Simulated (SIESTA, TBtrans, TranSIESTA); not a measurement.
# Green-function transport: 7 atomic layers of GaP(001), P-terminated, between Al(100) leads (partly relaxed at zero bias, lead layers held), part 3 of 4

Aim: how much does the transmission of 7 atomic layers of GaP(001), P-terminated, between Al(100) leads (partly relaxed at zero bias, lead layers held) hang on the level of theory, and what does each level cost? The current runs along the third cell vector; the first and last atoms are layers of the leads.

SIESTA 5.4.2, TranSIESTA 5.4.2 and TBtrans 5.4.2; PBE, numerical atomic orbitals (DZP), PseudoDojo norm-conserving files converted to PSML; periodic bulk run (the session's first sound run).

So far. Step 3 (The electrode): SIESTA lists orbital radii in bohr. The longest on the lead's atoms, 7.97 bohr, is 4.22 Å, so two such orbitals overlap up to 8.43 Å; the nearest atoms of layers two apart are 10.30 Å apart. The projectors of the pseudopotentials let the Hamiltonian reach a little farther than the overlap. Step 4 (Self-consistent junction, 0 V): The open region is not held to a fixed charge; it ends 0.0023 electron under neutrality, which is small.

**5. Transmission at zero bias**

This step: PBE, numerical atomic orbitals (DZP), PseudoDojo norm-conserving files converted to PSML; open system by non-equilibrium Green functions (TBtrans 5.4.2).

T(E) comes from the Green function of the saved Hamiltonian with both leads attached, energy by energy.

Input file TBT.fdf:

```
TS.Voltage 0 eV
%block TBT.k
  12 0 0 0.0
  0 12 0 0.0
  0 0 1 0.0
%endblock TBT.k
%block TBT.Contour.line
  from -0.62 eV to 0.62 eV
  delta 0.04 eV
  method mid-rule
%endblock TBT.Contour.line
TBT.T.Bulk true
TBT.DOS.Gf true
TBT.T.Eig 0
TBT.Elecs.Eta 0.0001 eV
%include DEV.fdf
```

Run with:

```
> OMP_NUM_THREADS=1 mpirun -n 4 tbtrans TBT.fdf > dzp.tbt0.out
```

Output:

```text
[set-up: chosen lines alone; mixer, timer, moment and ruler lines and repeats of a warning are left out throughout]
                           *  WELCOME TO TBtrans  *
reinit: Reading from file TBT.fdf
reinit: System Label: DEV
tbt: Number of transport k-points = 74
tbt: Electronic temperature (reference)             =  300.0000 K
tbt: No applied bias
tbt:           >> Electrodes <<
tbt: >> Left
tbt:   Chemical shift                               =    0.000000 eV
tbt:   Electronic temperature                       =  300.000000 K
tbt:   Electrode self-energy imaginary Eta          =  0.1000E-03 eV
tbt: >> Right
tbt:   Chemical shift                               =    0.000000 eV
tbt:   Electronic temperature                       =  300.000000 K
tbt:   Electrode self-energy imaginary Eta          =  0.1000E-03 eV
ts:              >> TBtrans contour <<
 Left principal cell is perfect!
 Right principal cell is perfect!
Region (17): [A]-device
  [ 9 -- 25 ]
  [ 1 -- 8 ]
  [ 9 -- 14 ]
  [ 26 -- 33 ]
  [ 18 -- 25 ]
Region (3): [TRI] device region
tbt: [memory] sum of electrode and sparse: 24.003 MB
tbt: Estimated file size of DEV.TBT.nc: 3.920 MB
[...]
Currents (ensure entire Fermi function window):
Left -> Right, V [V] / I [A]:  0.00000     V /  0.00000     A
Left -> Right, V [V] / P [W]:  0.00000     V /  0.00000     W
```

It took 87 s on 4 MPI ranks of Arm Neoverse V1, shared host; peak memory 0.26 GiB.

This step gave:

```
transmission at the Fermi level : 0.1210
open channels of the lead       : 3.173
conductance                     : 0.1234 G₀
conductance per area            : 5.86e13 S/m²
```

One spin. Transmission against energy, zero at the Fermi level:

energy (eV), transmission and a bar from the least value:
```
   -0.600      0.086 #
   -0.560      0.078 
   -0.520      0.078 
   -0.480      0.079 
   -0.440      0.100 ###
   -0.400      0.121 #####
   -0.360      0.106 ####
   -0.320      0.103 ###
   -0.280      0.107 ####
   -0.240      0.123 ######
   -0.200      0.109 ####
   -0.160      0.102 ###
   -0.120      0.103 ###
   -0.080      0.113 ####
   -0.040      0.117 #####
    0.000      0.121 #####
    0.040      0.129 ######
    0.080      0.150 #########
    0.120      0.135 #######
    0.160      0.150 #########
    0.200      0.150 #########
    0.240      0.171 ############
    0.280      0.188 ##############
    0.320      0.192 ##############
    0.360      0.211 #################
    0.400      0.218 ##################
    0.440      0.243 #####################
    0.480      0.259 #######################
    0.520      0.297 ############################
    0.560      0.308 #############################
    0.600      0.314 ##############################
```

At the mean Fermi level; k in fractions of b1, b2. Transmission by k, the first 40 of 74 rows:

| k1 | k2 | weight | t |
| --- | --- | --- | --- |
| -0.4167 | 0 | 0.01389 | 0.009261 |
| -0.3333 | 0 | 0.01389 | 0.1908 |
| -0.25 | 0 | 0.01389 | 0.2114 |
| -0.1667 | 0 | 0.01389 | 0.2895 |
| -0.08333 | 0 | 0.01389 | 0.3552 |
| 0 | 0 | 0.006944 | 0.8097 |
| 0.5 | 0 | 0.006944 | 2.76e-4 |
| -0.4167 | 0.08333 | 0.01389 | 0.02543 |
| -0.3333 | 0.08333 | 0.01389 | 0.1246 |
| -0.25 | 0.08333 | 0.01389 | 0.01243 |
| -0.1667 | 0.08333 | 0.01389 | 0.03729 |
| -0.08333 | 0.08333 | 0.01389 | 0.2096 |
| 0 | 0.08333 | 0.01389 | 0.3653 |
| 0.08333 | 0.08333 | 0.01389 | 0.2096 |
| 0.1667 | 0.08333 | 0.01389 | 0.03729 |
| 0.25 | 0.08333 | 0.01389 | 0.01243 |
| 0.3333 | 0.08333 | 0.01389 | 0.1246 |
| 0.4167 | 0.08333 | 0.01389 | 0.02543 |
| 0.5 | 0.08333 | 0.01389 | 0.001708 |
| -0.4167 | 0.1667 | 0.01389 | 0.09023 |
| -0.3333 | 0.1667 | 0.01389 | 0.07282 |
| -0.25 | 0.1667 | 0.01389 | 0.1825 |
| -0.1667 | 0.1667 | 0.01389 | 0.07919 |
| -0.08333 | 0.1667 | 0.01389 | 0.03925 |
| 0 | 0.1667 | 0.01389 | 0.2989 |
| 0.08333 | 0.1667 | 0.01389 | 0.03925 |
| 0.1667 | 0.1667 | 0.01389 | 0.07919 |
| 0.25 | 0.1667 | 0.01389 | 0.1825 |
| 0.3333 | 0.1667 | 0.01389 | 0.07282 |
| 0.4167 | 0.1667 | 0.01389 | 0.09023 |
| 0.5 | 0.1667 | 0.01389 | 0.05043 |
| -0.4167 | 0.25 | 0.01389 | 0.08841 |
| -0.3333 | 0.25 | 0.01389 | 0.1204 |
| -0.25 | 0.25 | 0.01389 | 0.1057 |
| -0.1667 | 0.25 | 0.01389 | 0.1849 |
| -0.08333 | 0.25 | 0.01389 | 0.01218 |
| 0 | 0.25 | 0.01389 | 0.2218 |
| 0.08333 | 0.25 | 0.01389 | 0.01218 |
| 0.1667 | 0.25 | 0.01389 | 0.1849 |
| 0.25 | 0.25 | 0.01389 | 0.1057 |

Mulliken DOS an atom, one spin over height of the atomic layer and energy from the Fermi level.

Values in states/eV, 22 rows by 12 columns, each cell a mean:
```
0.166 0.228 0.196 0.169 0.117 0.100 0.118 0.169 0.196 0.223 0.189 0.177
0.163 0.224 0.189 0.163 0.111 0.093 0.112 0.164 0.190 0.219 0.186 0.175
0.183 0.257 0.203 0.159 0.109 0.095 0.113 0.165 0.211 0.260 0.209 0.185
0.171 0.242 0.193 0.156 0.113 0.087 0.103 0.150 0.187 0.227 0.185 0.168
0.172 0.227 0.182 0.145 0.102 0.078 0.098 0.141 0.177 0.216 0.185 0.171
0.166 0.219 0.171 0.131 0.090 0.069 0.088 0.129 0.170 0.212 0.182 0.164
0.173 0.227 0.176 0.135 0.100 0.072 0.099 0.134 0.177 0.221 0.190 0.168
0.172 0.213 0.167 0.123 0.085 0.063 0.091 0.137 0.190 0.221 0.215 0.203
0.177 0.212 0.167 0.118 0.084 0.062 0.096 0.159 0.232 0.241 0.265 0.272
0.189 0.222 0.163 0.120 0.095 0.059 0.094 0.119 0.162 0.215 0.207 0.194
0.172 0.194 0.135 0.091 0.066 0.043 0.067 0.091 0.136 0.194 0.200 0.192
0.164 0.183 0.125 0.081 0.058 0.038 0.058 0.081 0.126 0.182 0.193 0.189
0.159 0.181 0.121 0.075 0.056 0.037 0.056 0.075 0.122 0.179 0.189 0.185
0.148 0.175 0.120 0.071 0.054 0.035 0.054 0.072 0.121 0.174 0.175 0.169
0.151 0.175 0.122 0.071 0.054 0.034 0.054 0.071 0.122 0.173 0.175 0.162
0.151 0.177 0.129 0.076 0.055 0.033 0.055 0.076 0.128 0.174 0.175 0.159
0.144 0.173 0.130 0.077 0.052 0.030 0.052 0.078 0.130 0.171 0.165 0.152
0.149 0.189 0.161 0.104 0.053 0.025 0.053 0.104 0.160 0.186 0.168 0.150
0.157 0.199 0.171 0.113 0.064 0.037 0.070 0.138 0.204 0.213 0.215 0.205
0.146 0.170 0.125 0.075 0.051 0.030 0.053 0.082 0.136 0.172 0.178 0.159
0.145 0.166 0.119 0.070 0.049 0.026 0.049 0.072 0.122 0.164 0.167 0.143
0.154 0.174 0.126 0.074 0.051 0.025 0.050 0.073 0.123 0.168 0.173 0.145
```
Columns: height of the atomic layer (Å) from 9.05 to 25.6 (not evenly spaced); rows upwards: energy from the Fermi level (eV) from -0.6 to 0.6.

One spin. The open channels of the lead by energy, zero at the Fermi level:

| energy (eV) | open channels of the lead |
| --- | --- |
| -0.600 | 3.06 |
| -0.560 | 3.01 |
| -0.520 | 3.01 |
| -0.480 | 3.01 |
| -0.440 | 3.01 |
| -0.400 | 3.06 |
| -0.360 | 3.12 |
| -0.320 | 3.14 |
| -0.280 | 3.14 |
| -0.240 | 3.20 |
| -0.200 | 3.26 |
| -0.160 | 3.26 |
| -0.120 | 3.26 |
| -0.080 | 3.31 |
| -0.040 | 3.31 |
| 0.000 | 3.17 |
| 0.040 | 3.23 |
| 0.080 | 3.23 |
| 0.120 | 3.17 |
| 0.160 | 3.13 |
| 0.200 | 3.13 |
| 0.240 | 3.13 |
| 0.280 | 3.19 |
| 0.320 | 3.35 |
| 0.360 | 3.35 |
| 0.400 | 3.35 |
| 0.440 | 3.30 |
| 0.480 | 3.33 |
| 0.520 | 3.55 |
| 0.560 | 3.55 |
| 0.600 | 3.66 |

One spin; device region. Density of states, device against energy, zero at the Fermi level; read off at these points:

energy (eV), density of states, device (states/eV) and a bar from the least value:
```
   -0.600       2.19 ##
   -0.560       2.05 
   -0.520       2.09 #
   -0.480       2.06 
   -0.440       2.90 ##############
   -0.400       2.62 #########
   -0.360       2.26 ###
   -0.320       2.15 ##
   -0.280       2.17 ##
   -0.240       2.26 ###
   -0.200       2.20 ##
   -0.160       2.18 ##
   -0.120       2.24 ###
   -0.080       2.35 #####
   -0.040       2.38 #####
    0.000       2.42 ######
    0.040       2.59 #########
    0.080       2.98 ###############
    0.120       2.60 #########
    0.160       3.87 ##############################
    0.200       2.65 ##########
    0.240       2.87 #############
    0.280       2.82 #############
    0.320       2.70 ###########
    0.360       2.82 #############
    0.400       3.01 ################
    0.440       2.95 ###############
    0.480       3.36 ######################
    0.520       2.95 ###############
    0.560       2.97 ###############
    0.600       3.05 #################
```

The conductance is 0.123 G0. By hand: With G0 = 2e²/h = 77.48 µS, G = 0.123 × 77.48 µS = 9.56 µS, a resistance of 105 kΩ a cell. Per area that is a resistance of 0.0171 Ω µm².

**6. Self-consistent junction, 0 V, case periodic cell**

This step: PBE, numerical atomic orbitals (DZP), PseudoDojo norm-conserving files converted to PSML; periodic run of the junction (SIESTA 5.4.2).

Changed here: periodic cell. A periodic run needs no contour and no self-energies in its cycle; at zero bias it agrees with the open one where the leads screen well.

Input file DEV.fdf:

```
SystemLabel DEV
NumberOfAtoms 33
NumberOfSpecies 3
%block ChemicalSpeciesLabel
  1 13 Al
  2 15 P
  3 31 Ga
%endblock ChemicalSpeciesLabel
LatticeConstant 1.0 Ang
%block LatticeVectors
  4.040000 0.000000 0.000000
  0.000000 4.040000 0.000000
  0.000000 0.000000 34.671035
%endblock LatticeVectors
AtomicCoordinatesFormat Ang
%block AtomicCoordinatesAndAtomicSpecies
  0.000000 0.000000 1.010000 1
  2.020000 2.020000 1.010000 1
  2.020000 0.000000 3.030000 1
  0.000000 2.020000 3.030000 1
  0.000000 0.000000 5.050000 1
  2.020000 2.020000 5.050000 1
  2.020000 0.000000 7.070000 1
  0.000000 2.020000 7.070000 1
  0.000000 0.000000 9.012245 1
  2.020000 2.020000 9.095866 1
  2.020000 0.000000 10.875851 1
  0.000000 2.020000 10.993260 1
  0.000000 0.000000 12.486989 2
  2.020000 0.000000 13.790902 3
  2.020000 2.020000 15.028380 2
  0.000000 2.020000 16.325467 3
  0.000000 0.000000 17.622897 2
  2.020000 0.000000 18.860753 3
  2.020000 2.020000 20.166495 2
  2.020000 0.000000 21.778169 1
  0.000000 2.020000 21.659915 1
  0.000000 0.000000 23.561752 1
  2.020000 2.020000 23.649184 1
  2.020000 0.000000 25.597003 1
  0.000000 2.020000 25.605271 1
  0.000000 0.000000 27.601035 1
  2.020000 2.020000 27.601035 1
  2.020000 0.000000 29.621035 1
  0.000000 2.020000 29.621035 1
  0.000000 0.000000 31.641035 1
  2.020000 2.020000 31.641035 1
  2.020000 0.000000 33.661035 1
  0.000000 2.020000 33.661035 1
%endblock AtomicCoordinatesAndAtomicSpecies
XC.Functional GGA
XC.Authors PBE
PAO.BasisSize DZP
PAO.EnergyShift 0.01 Ry
PAO.SplitNorm 0.15
Mesh.Cutoff 250 Ry
ElectronicTemperature 300 K
Spin non-polarized
MaxSCFIterations 200
SCF.MustConverge true
SCF.DM.Tolerance 0.0001
SCF.H.Tolerance 0.001 eV
SCF.Mixer.Method Pulay
SCF.Mixer.Weight 0.05
SCF.Mixer.History 10
WriteMullikenPop 1
%block kgrid.MonkhorstPack
  6 0 0 0.0
  0 6 0 0.0
  0 0 2 0.0
%endblock kgrid.MonkhorstPack
%block TS.Elecs
  Left
  Right
%endblock TS.Elecs
%block TS.Elec.Left
  HS ELEC.TSHS
  DM-init bulk
  chemical-potential Left
  semi-inf-direction -A3
  electrode-position 1
  bulk true
  Eta 0.0001 eV
  Out-of-core true
  tbt.Out-of-core false
%endblock TS.Elec.Left
%block TS.Elec.Right
  HS ELEC.TSHS
  DM-init bulk
  chemical-potential Right
  semi-inf-direction +A3
  electrode-position end -1
  bulk true
  Eta 0.0001 eV
  Out-of-core true
  tbt.Out-of-core false
%endblock TS.Elec.Right
%block TS.ChemPots
  Left
  Right
%endblock TS.ChemPots
%block TS.ChemPot.Left
  mu V/2
  contour.eq
    begin
      C-Left
      T-Left
    end
%endblock TS.ChemPot.Left
%block TS.Contour.C-Left
  part circle
  from -40.0 eV + V/2 to -10 kT + V/2
  points 25
  method g-legendre
%endblock TS.Contour.C-Left
%block TS.Contour.T-Left
  part tail
  from prev to inf
  points 10
  method g-fermi
%endblock TS.Contour.T-Left
%block TS.ChemPot.Right
  mu -V/2
  contour.eq
    begin
      C-Right
      T-Right
    end
%endblock TS.ChemPot.Right
%block TS.Contour.C-Right
  part circle
  from -40.0 eV - V/2 to -10 kT - V/2
  points 25
  method g-legendre
%endblock TS.Contour.C-Right
%block TS.Contour.T-Right
  part tail
  from prev to inf
  points 10
  method g-fermi
%endblock TS.Contour.T-Right
TS.Elecs.Neglect.Principal true
TS.Contours.Eq.Pole 2.5 eV
%block TS.Contours.nEq
  neq
%endblock TS.Contours.nEq
%block TS.Contour.nEq.neq
  part line
  from -|V|/2 - 5 kT to |V|/2 + 5 kT
  delta 0.02 eV
  method mid-rule
%endblock TS.Contour.nEq.neq
Diag.ParallelOverK true
SaveElectrostaticPotential true
DM.UseSaveDM true
SolutionMethod diagon
TS.HS.Save true
```

Run with:

```
> OMP_NUM_THREADS=1 mpirun -n 4 siesta DEV.fdf > periodic.scf0.out
```

Output:

```text
[...]
initatomlists: Number of atoms, orbitals, and projectors:     33   444   594
siesta: k-grid: Number of k-points = 46
Attempting to read DM from file... Failed...
InitMesh: MESH = 40 x 40 x 360 = 576000
[...]
iscf     Eharris(eV)        E_KS(eV)     FreeEng(eV)     dDmax    Ef(eV) dHmax(eV)
[...]
scf:   21    -8631.693554    -8631.693551    -8631.719372  0.000097 -4.348949  0.004184
   scf:   22    -8631.693557    -8631.693554    -8631.719374  0.000116 -4.348977  0.003273
   scf:   23    -8631.693559    -8631.693557    -8631.719376  0.000145 -4.348880  0.000983
   scf:   24    -8631.693557    -8631.693557    -8631.719376  0.000028 -4.348859  0.000499
[...]
SCF Convergence by DM+H criterion
max |DM_out - DM_in|         :     0.0000277488
max |H_out - H_in|      (eV) :     0.0004993646
SCF cycle converged after 24 iterations
siesta:         Total =   -8631.693557
siesta:         Fermi =      -4.348859
Job completed
```

Wall time 3.7 min (4 MPI ranks); peak memory 1.7 GiB.

Counted from each run's Fermi level, the end layer's on-site energies lie 0.016 eV from those of the bulk electrode, a small step on average. The largest force on an atom between the electrode layers is 0.50 eV/Å.

**7. T(E) at 0 V, case periodic cell**

This step: PBE, numerical atomic orbitals (DZP), PseudoDojo norm-conserving files converted to PSML; Hamiltonian of the periodic cell between leads' self-energies (TBtrans 5.4.2).

Edit TBT.fdf of step 5 so:

```diff
@@ -1,2 +1,3 @@
 TS.Voltage 0 eV
+TBT.HS DEV.TSHS
 %block TBT.k
```

Run with:

```
> OMP_NUM_THREADS=1 mpirun -n 4 tbtrans TBT.fdf > periodic.tbt0.out
```

Output:

```text
[set-up: chosen lines alone; mixer, timer, moment and ruler lines and repeats of a warning are left out throughout]
                           *  WELCOME TO TBtrans  *
reinit: Reading from file TBT.fdf
reinit: System Label: DEV
tbt: Number of transport k-points = 74
tbt: Electronic temperature (reference)             =  300.0000 K
tbt: No applied bias
tbt:           >> Electrodes <<
tbt: >> Left
tbt:   Chemical shift                               =    0.000000 eV
tbt:   Electronic temperature                       =  300.000000 K
[...]
tbt:   Electronic temperature                       =  300.000000 K
tbt:   Electrode self-energy imaginary Eta          =  0.1000E-03 eV
ts:              >> TBtrans contour <<
 Left principal cell is perfect!
 Right principal cell is perfect!
Region (17): [A]-device
  [ 9 -- 25 ]
  [ 1 -- 8 ]
  [ 9 -- 14 ]
  [ 26 -- 33 ]
  [ 18 -- 25 ]
Region (3): [TRI] device region
tbt: [memory] sum of electrode and sparse: 24.003 MB
tbt: Estimated file size of DEV.TBT.nc: 3.920 MB
[...]
Currents (ensure entire Fermi function window):
Left -> Right, V [V] / I [A]:  0.00000     V /  0.00000     A
Left -> Right, V [V] / P [W]:  0.00000     V /  0.00000     W
```

The job ended after 89 s (4 MPI ranks; peak memory 0.26 GiB).

One spin. The transmission by energy, zero at the Fermi level:

energy (eV), transmission and a bar from the least value:
```
   -0.600      0.082 #
   -0.560      0.076 
   -0.480      0.079 
   -0.440      0.100 ###
   -0.400      0.128 ######
   -0.360      0.097 ###
   -0.320      0.104 ###
   -0.240      0.120 #####
   -0.200      0.105 ####
   -0.160      0.101 ###
   -0.080      0.115 #####
   -0.040      0.119 #####
    0.000      0.124 ######
    0.040      0.132 #######
    0.080      0.145 #########
    0.160      0.165 ###########
    0.200      0.153 ##########
    0.240      0.196 ###############
    0.320      0.191 ##############
    0.360      0.211 #################
    0.440      0.270 ########################
    0.480      0.282 ##########################
    0.560      0.312 ##############################
    0.600      0.315 ##############################
```

The conductance is 0.126 G0, 1.7 % over that of the case PBE, DZP. Per area that is a resistance of 0.0168 Ω µm².

**8. Self-consistent junction, 0 V, case basis SZP, periodic cell**

This step: PBE, numerical atomic orbitals (SZP), PseudoDojo norm-conserving files converted to PSML; periodic run of the junction (SIESTA 5.4.2).

Changed here: basis SZP, periodic cell. A smaller basis is cheaper as a rule and a larger one more complete; the conductance shows what that is worth. The electrode was run again at this level first.

Edit DEV.fdf of step 6 so:

```diff
@@ -52,3 +52,3 @@
 XC.Authors PBE
-PAO.BasisSize DZP
+PAO.BasisSize SZP
 PAO.EnergyShift 0.01 Ry
```

Run with:

```
> OMP_NUM_THREADS=1 mpirun -n 4 siesta DEV.fdf > szp.scf0.out
```

Output:

```text
[...]
initatomlists: Number of atoms, orbitals, and projectors:     33   312   594
siesta: k-grid: Number of k-points = 46
Attempting to read DM from file... Failed...
InitMesh: MESH = 40 x 40 x 360 = 576000
[...]
iscf     Eharris(eV)        E_KS(eV)     FreeEng(eV)     dDmax    Ef(eV) dHmax(eV)
[...]
scf:   21    -8622.790188    -8622.790187    -8622.815641  0.000037 -4.347395  0.003480
   scf:   22    -8622.790190    -8622.790189    -8622.815642  0.000068 -4.347439  0.002099
   scf:   23    -8622.790190    -8622.790190    -8622.815642  0.000052 -4.347412  0.001255
   scf:   24    -8622.790191    -8622.790190    -8622.815642  0.000056 -4.347374  0.000771
[...]
SCF Convergence by DM+H criterion
max |DM_out - DM_in|         :     0.0000558811
max |H_out - H_in|      (eV) :     0.0007707319
SCF cycle converged after 24 iterations
siesta:         Total =   -8622.790190
siesta:         Fermi =      -4.347374
Job completed
```

It took 2 min on 4 MPI ranks; peak memory 1.4 GiB.

Counted from each run's Fermi level, the end layer's on-site energies lie 0.016 eV from those of the bulk electrode, a small step on average. The largest force on an atom between the electrode layers is 0.66 eV/Å.

**9. T(E) at 0 V, case basis SZP, periodic cell**

This step: PBE, numerical atomic orbitals (SZP), PseudoDojo norm-conserving files converted to PSML; Hamiltonian of the periodic cell between leads' self-energies (TBtrans 5.4.2).

TBT.fdf is that of step 7.

Run with:

```
> OMP_NUM_THREADS=1 mpirun -n 4 tbtrans TBT.fdf > szp.tbt0.out
```

Output:

```text
[set-up: chosen lines alone; mixer, timer, moment and ruler lines and repeats of a warning are left out throughout]
                           *  WELCOME TO TBtrans  *
reinit: Reading from file TBT.fdf
reinit: System Label: DEV
tbt: Number of transport k-points = 74
tbt: Electronic temperature (reference)             =  300.0000 K
tbt: No applied bias
tbt:           >> Electrodes <<
tbt: >> Left
tbt:   Chemical shift                               =    0.000000 eV
tbt:   Electronic temperature                       =  300.000000 K
[...]
tbt:   Electronic temperature                       =  300.000000 K
tbt:   Electrode self-energy imaginary Eta          =  0.1000E-03 eV
ts:              >> TBtrans contour <<
 Left principal cell is perfect!
 Right principal cell is perfect!
Region (17): [A]-device
  [ 9 -- 25 ]
  [ 1 -- 8 ]
  [ 9 -- 14 ]
  [ 26 -- 33 ]
  [ 18 -- 25 ]
Region (3): [TRI] device region
tbt: [memory] sum of electrode and sparse: 14.466 MB
tbt: Estimated file size of DEV.TBT.nc: 2.764 MB
[...]
Currents (ensure entire Fermi function window):
Left -> Right, V [V] / I [A]:  0.00000     V /  0.00000     A
Left -> Right, V [V] / P [W]:  0.00000     V /  0.00000     W
```

Run time: 32 s. Hardware: 4 MPI ranks; peak memory 0.25 GiB.

One spin. Table of transmission by energy, zero at the Fermi level:

| energy (eV) | transmission |
| --- | --- |
| -0.600 | 0.0777 |
| -0.560 | 0.0702 |
| -0.480 | 0.0707 |
| -0.440 | 0.0881 |
| -0.400 | 0.110 |
| -0.360 | 0.0907 |
| -0.320 | 0.0823 |
| -0.240 | 0.112 |
| -0.200 | 0.0975 |
| -0.160 | 0.0918 |
| -0.080 | 0.101 |
| -0.040 | 0.109 |
| 0.000 | 0.114 |
| 0.040 | 0.120 |
| 0.080 | 0.133 |
| 0.160 | 0.139 |
| 0.200 | 0.137 |
| 0.240 | 0.166 |
| 0.320 | 0.191 |
| 0.360 | 0.185 |
| 0.440 | 0.221 |
| 0.480 | 0.250 |
| 0.560 | 0.281 |
| 0.600 | 0.280 |

The conductance is 0.115 G0, 7.1 % under that of the case PBE, DZP. Per area that is a resistance of 0.0184 Ω µm².

(Continued in part 4 of 4.)

[Logs are printed without paths, hosts, clocks, repeated set-up lines and the standing remarks that a program may print on its own settings, such as how far it seeks lower states.]

[Hosts, paths, dates, database ids (printed as entryN), source tags and the programs' standing remarks are cut or masked in the printed files.]

[The hand estimate by Mott's formula is printed only where it lies within 25 % of the full integral.]
